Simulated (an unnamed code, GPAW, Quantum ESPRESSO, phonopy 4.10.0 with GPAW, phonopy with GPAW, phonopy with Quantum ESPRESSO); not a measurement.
# LiSnBr3 (Pm-3m): modes at Γ in several programs, part 2 of 2

Wanted: relaxed cell and Γ modes of LiSnBr3 (Pm-3m), from more than one program.

Quantum ESPRESSO 7.5; DFT LDA, scalar-relativistic, plane waves, JTH PAW pseudopotentials (first level; the others are named where they enter).

So far. Step 5 (From forces to phonons, Quantum ESPRESSO LDA (own cell)): The lowest optical mode at Γ is imaginary, 162i cm⁻¹. Step 6 (Forces on displaced atoms, GPAW LDA dzp): The largest force components lie between 0.014 and 0.045 eV/Å. The forces don't sum to zero: up to 0.0049 eV/Å is left over, a ripple of the grid that the frequencies inherit.

The structure was built from a prototype and need not be the compound's stable phase.

### Step 7. From forces to phonons, GPAW LDA dzp

Level of this step: DFT LDA, scalar-relativistic, numerical atomic orbitals (dzp), GPAW PAW setups (phonopy 4.10.0 with GPAW).

Input file phonons.py:

```python
import numpy as np
import phonopy

ph = phonopy.load('phonopy_disp.yaml', produce_fc=False, is_nac=False)
f = np.load('forces.npy')
ph.forces = f - f.mean(axis=1, keepdims=True)
ph.produce_force_constants()
ph.symmetrize_force_constants()
ph.run_qpoints([[0, 0, 0]])
print('THz', np.round(ph.qpoints.frequencies[0], 3))
ph.set_irreps([0, 0, 0], degeneracy_tolerance=0.05)
ph.show_irreps()
```

Run with:

```console
$ python phonons.py
```

The program printed:

```text
THz [-4.981 -4.981 -4.981 -1.076 -1.076 -1.076 -0.    -0.    -0.     1.394
  1.394  1.394  3.368  3.368  3.368]

-------------------------------
  Irreducible representations
-------------------------------
q-point: [0. 0. 0.]
Point group: m-3m
Point group at q-point: m-3m

Original rotation matrices:

     1         2         3         4         5         6
 --------  --------  --------  --------  --------  --------
  1  0  0  -1  0  0   0 -1  0   0  1  0  -1  0  0   1  0  0
  0  1  0   0 -1  0   1  0  0  -1  0  0   0 -1  0   0  1  0
  0  0  1   0  0 -1   0  0  1   0  0 -1   0  0  1   0  0 -1

     7         8         9        10        11        12
 --------  --------  --------  --------  --------  --------
  0  1  0   0 -1  0   1  0  0  -1  0  0   0 -1  0   0  1  0
 -1  0  0   1  0  0   0 -1  0   0  1  0  -1  0  0   1  0  0
  0  0  1   0  0 -1   0  0 -1   0  0  1   0  0 -1   0  0  1

    13        14        15        16        17        18
 --------  --------  --------  --------  --------  --------
 -1  0  0   1  0  0   0  1  0   0 -1  0   0  0  1   0  0 -1
  0  1  0   0 -1  0   1  0  0  -1  0  0   1  0  0  -1  0  0
  0  0 -1   0  0  1   0  0 -1   0  0  1   0  1  0   0 -1  0

    19        20        21        22        23        24
 --------  --------  --------  --------  --------  --------
  0  0  1   0  0 -1   0  0  1   0  0 -1   0  0  1   0  0 -1
  0 -1  0   0  1  0  -1  0  0   1  0  0   0  1  0   0 -1  0
  1  0  0  -1  0  0   0 -1  0   0  1  0  -1  0  0   1  0  0

    25        26        27        28        29        30
 --------  --------  --------  --------  --------  --------
  0  0 -1   0  0  1   0  0 -1   0  0  1   0  0 -1   0  0  1
  1  0  0  -1  0  0   0 -1  0   0  1  0  -1  0  0   1  0  0
  0 -1  0   0  1  0  -1  0  0   1  0  0   0  1  0   0 -1  0

    31        32        33        34        35        36
 --------  --------  --------  --------  --------  --------
  0  0 -1   0  0  1   0  1  0   0 -1  0   1  0  0  -1  0  0
[...]
37        38        39        40        41        42
 --------  --------  --------  --------  --------  --------
[...]
43        44        45        46        47        48
 --------  --------  --------  --------  --------  --------
[...]
Transformation matrix:

 1.000  0.000  0.000
 0.000  1.000  0.000
 0.000  0.000  1.000

Rotation matrices after transformation matrix:

     E         i        C4        S4       C4^2       sgh
 --------  --------  --------  --------  --------  --------
[...]
C4        S4       C4^2       sgh       C2        sgd
 --------  --------  --------  --------  --------  --------
[...]
C4^2       sgh       C2        sgd       C3        S6
 --------  --------  --------  --------  --------  --------
[...]
C2        sgd       C3        S6        C4        S4
 --------  --------  --------  --------  --------  --------
[...]
C3        S6        C2        sgd       C3        S6
 --------  --------  --------  --------  --------  --------
[...]
C4        S4        C3        S6        C4        S4
 --------  --------  --------  --------  --------  --------
[...]
0  1  0   0 -1  0   0  0  1   0  0 -1   0  0  1   0  0 -1
  1  0  0  -1  0  0   1  0  0  -1  0  0   0 -1  0   0  1  0

    C3        S6        C2        sgd       C3        S6
 --------  --------  --------  --------  --------  --------
  0 -1  0   0  1  0  -1  0  0   1  0  0   0 -1  0   0  1  0
  0  0  1   0  0 -1   0  0  1   0  0 -1   0  0 -1   0  0  1
 -1  0  0   1  0  0   0  1  0   0 -1  0   1  0  0  -1  0  0

    C2        sgd       C3        S6        C4        S4
 --------  --------  --------  --------  --------  --------
 -1  0  0   1  0  0   0  1  0   0 -1  0   1  0  0  -1  0  0
  0  0 -1   0  0  1   0  0 -1   0  0  1   0  0 -1   0  0  1
  0 -1  0   0  1  0  -1  0  0   1  0  0   0  1  0   0 -1  0

Character table:

  1 (  -4.981): T1u
    ( 3,   0.0) ( 3, 180.0) ( 1,   0.0) ( 1, 180.0) ( 1, 180.0) ( 1,   0.0)
    ( 1,   0.0) ( 1, 180.0) ( 1, 180.0) ( 1,   0.0) ( 1, 180.0) ( 1,   0.0)
    ( 1, 180.0) ( 1,   0.0) ( 1, 180.0) ( 1,   0.0) ( 0,   0.0) ( 0,   0.0)
    ( 1, 180.0) ( 1,   0.0) ( 0,   0.0) ( 0,   0.0) ( 1,   0.0) ( 1, 180.0)
    ( 0,   0.0) ( 0,   0.0) ( 1, 180.0) ( 1,   0.0) ( 0,   0.0) ( 0,   0.0)
    ( 1,   0.0) ( 1, 180.0) ( 0,   0.0) ( 0,   0.0) ( 1,   0.0) ( 1, 180.0)
    ( 0,   0.0) ( 0,   0.0) ( 1, 180.0) ( 1,   0.0) ( 0,   0.0) ( 0,   0.0)
    ( 1, 180.0) ( 1,   0.0) ( 0,   0.0) ( 0,   0.0) ( 1,   0.0) ( 1, 180.0)

  4 (  -1.076): T2u
    ( 3,   0.0) ( 3, 180.0) ( 1, 180.0) ( 1,   0.0) ( 1, 180.0) ( 1,   0.0)
    ( 1, 180.0) ( 1,   0.0) ( 1, 180.0) ( 1,   0.0) ( 1,   0.0) ( 1, 180.0)
    ( 1, 180.0) ( 1,   0.0) ( 1,   0.0) ( 1, 180.0) ( 0,   0.0) ( 0,   0.0)
    ( 1,   0.0) ( 1, 180.0) ( 0,   0.0) ( 0,   0.0) ( 1, 180.0) ( 1,   0.0)
    ( 0,   0.0) ( 0,   0.0) ( 1,   0.0) ( 1, 180.0) ( 0,   0.0) ( 0,   0.0)
    ( 1, 180.0) ( 1,   0.0) ( 0,   0.0) ( 0,   0.0) ( 1, 180.0) ( 1,   0.0)
    ( 0,   0.0) ( 0,   0.0) ( 1,   0.0) ( 1, 180.0) ( 0,   0.0) ( 0,   0.0)
    ( 1,   0.0) ( 1, 180.0) ( 0,   0.0) ( 0,   0.0) ( 1, 180.0) ( 1,   0.0)

  7 (   0.000): T1u
[...]
10 (   1.394): T1u
[...]
13 (   3.368): T1u
    ( 3,   0.0) ( 3, 180.0) ( 1,   0.0) ( 1, 180.0) ( 1, 180.0) ( 1,   0.0)
    ( 1,   0.0) ( 1, 180.0) ( 1, 180.0) ( 1,   0.0) ( 1, 180.0) ( 1,   0.0)
    ( 1, 180.0) ( 1,   0.0) ( 1, 180.0) ( 1,   0.0) ( 0,   0.0) ( 0,   0.0)
    ( 1, 180.0) ( 1,   0.0) ( 0,   0.0) ( 0,   0.0) ( 1,   0.0) ( 1, 180.0)
    ( 0,   0.0) ( 0,   0.0) ( 1, 180.0) ( 1,   0.0) ( 0,   0.0) ( 0,   0.0)
    ( 1,   0.0) ( 1, 180.0) ( 0,   0.0) ( 0,   0.0) ( 1,   0.0) ( 1, 180.0)
    ( 0,   0.0) ( 0,   0.0) ( 1, 180.0) ( 1,   0.0) ( 0,   0.0) ( 0,   0.0)
    ( 1, 180.0) ( 1,   0.0) ( 0,   0.0) ( 0,   0.0) ( 1,   0.0) ( 1, 180.0)
```

Worked out from the results:

```yaml
highest_optical_zone_centre_mode_no_lo_to_term: 112.4 cm⁻¹
lowest_optical_zone_centre_mode: -166.2 cm⁻¹
```

No LO-TO term; unit eigenvectors of the mass-weighted matrix. The modes at Γ (shares of kinetic energy by element, %) (negative means imaginary):

| mode | frequency (cm⁻¹) | symmetry | Li % | Sn % | Br % |
| --- | --- | --- | --- | --- | --- |
| 1 | -166.2 | T1u | 93 | 0 | 6 |
| 2 | -166.2 | T1u | 93 | 0 | 6 |
| 3 | -166.2 | T1u | 93 | 0 | 6 |
| 4 | -35.9 | T2u | 0 | 0 | 100 |
| 5 | -35.9 | T2u | 0 | 0 | 100 |
| 6 | -35.9 | T2u | 0 | 0 | 100 |
| 7 | 0.0 | T1u | 2 | 32 | 66 |
| 8 | 0.0 | T1u | 2 | 32 | 66 |
| 9 | 0.0 | T1u | 2 | 32 | 66 |
| 10 | 46.5 | T1u | 5 | 32 | 63 |
| 11 | 46.5 | T1u | 5 | 32 | 63 |
| 12 | 46.5 | T1u | 5 | 32 | 63 |
| 13 | 112.4 | T1u | 0 | 35 | 65 |
| 14 | 112.4 | T1u | 0 | 35 | 65 |
| 15 | 112.4 | T1u | 0 | 35 | 65 |

Displacements in mode 1 (-166.2 cm⁻¹), the largest set to 1:
```
Li1  0.00  0.03  1.00
Sn2  0.00  0.00  0.01
Br3  0.00  0.00  0.00
Br4  0.00  0.00 -0.05
Br5  0.00  0.00 -0.05
```

Displacements in mode 13 (112.4 cm⁻¹), the largest set to 1:
```
Li1  0.00  0.00  0.01
Sn2  0.00 -0.03 -0.60
Br3  0.00  0.00  1.00
Br4  0.00  0.04 -0.05
Br5  0.00  0.00 -0.05
```

The highest optical mode goes from 91 cm⁻¹ in the first level to 112 cm⁻¹ in the same cell.

### Step 8. Side by side: Quantum ESPRESSO LDA JTH PAW 50 (own cell) and GPAW LDA dzp

Both runs label their modes, so like is set beside like.

Numbers from this step:

* root-mean-square difference: 11.67 cm⁻¹
* largest difference: 21.04 cm⁻¹

Optical modes, paired by symmetry label. Frequencies side by side, by row:

| q (reciprocal lattice) | mode | Quantum ESPRESSO LDA JTH PAW 50 (own cell) (cm⁻¹) | GPAW LDA dzp (cm⁻¹) |
| --- | --- | --- | --- |
| 0 0 0 | 1 | -162.3 | -166.2 |
| 0 0 0 | 2 | -162.3 | -166.2 |
| 0 0 0 | 3 | -162.3 | -166.2 |
| 0 0 0 | 4 | -40.19 | -35.9 |
| 0 0 0 | 5 | -40.19 | -35.9 |
| 0 0 0 | 6 | -40.19 | -35.9 |
| 0 0 0 | 10 | 38.23 | 46.5 |
| 0 0 0 | 11 | 38.23 | 46.5 |
| 0 0 0 | 12 | 38.23 | 46.5 |
| 0 0 0 | 13 | 91.32 | 112.4 |
| 0 0 0 | 14 | 91.32 | 112.4 |
| 0 0 0 | 15 | 91.32 | 112.4 |

The largest difference on the solved modes is 21.0 cm⁻¹, 13 % of the first level's largest frequency in size, on a mode that goes from 91 to 112 cm⁻¹.

### Step 9. All levels side by side

Results are set side by side.

Optical modes at the zone centre, no LO-TO term. Levels:

| level | volume (Å³/atom) | highest (cm⁻¹) | median (cm⁻¹) | lowest optical (cm⁻¹) | imaginary modes |
| --- | --- | --- | --- | --- | --- |
| Quantum ESPRESSO LDA JTH PAW 50 (own cell) | 35.89 | 91.3 | -1 | -162.3 | 6 |
| GPAW LDA dzp | 35.89 | 112.4 | 5.3 | -166.2 | 6 |

The highest mode spans 91.3 to 112.4 cm⁻¹ over the rows.

### Step 10. Summary of results

| Quantity | Value |
| --- | --- |
| space group after relaxation | Pm-3m |
| highest and lowest optical mode, Quantum ESPRESSO LDA JTH PAW 50 (own cell) | 91 and -162 cm⁻¹ |
| highest and lowest optical mode, GPAW LDA dzp | 112 and -166 cm⁻¹ |
| highest optical zone-centre mode (no LO-TO term) (first level) | 91.3 cm⁻¹ |

In words: With Quantum ESPRESSO LDA the optical modes of LiSnBr3 at the zone centre run from 162i to 91 cm⁻¹, so the structure is a saddle point at this level. Without the LO-TO term the highest polar mode is the transverse one. In the first level's cell, GPAW LDA dzp misses Quantum ESPRESSO LDA JTH PAW 50 by 7.2 % of its largest frequency in size (root mean square). Imaginary modes count as negative numbers here; near zero a small change of the force constants moves a frequency far, so these shares overstate differences in soft modes and another measure could rank the levels otherwise. The forces of GPAW LDA dzp don't sum to zero, a ripple of the grid, which takes part in the differences above. Every level has imaginary modes at the zone centre, so this structure is a saddle point. No LO-TO term was added to the displaced-cell results, so polar modes near Γ lack their splitting. These are harmonic frequencies at zero temperature: anharmonic shifts and linewidths and thermal expansion are left out. The unnamed code's run uses PAW files made for PBE under another functional. The structure is a hypothetical one, built on a prototype.

Wall times in the study that this comes from, which may hold more runs than are used here (LDA, LiSnBr3, 5 atoms, k-mesh 4×4×4), on shared hosts:

| program | run | cutoff | basis | supercell | hardware | wall time |
| --- | --- | --- | --- | --- | --- | --- |
| unnamed code | SCF | 420 eV | – | – | 4 threads of Intel Xeon at 2.70GHz | 1.3 s |

[Host names and launcher messages were left out of these logs when they were recorded.]

[Logs are printed without paths, hosts, clocks, repeated set-up lines and the standing remarks that a program may print on its own settings, such as how far it seeks lower states.]

[Hosts, paths, dates, database ids (printed as entryN), source tags and the programs' standing remarks are cut or masked in the printed files.]
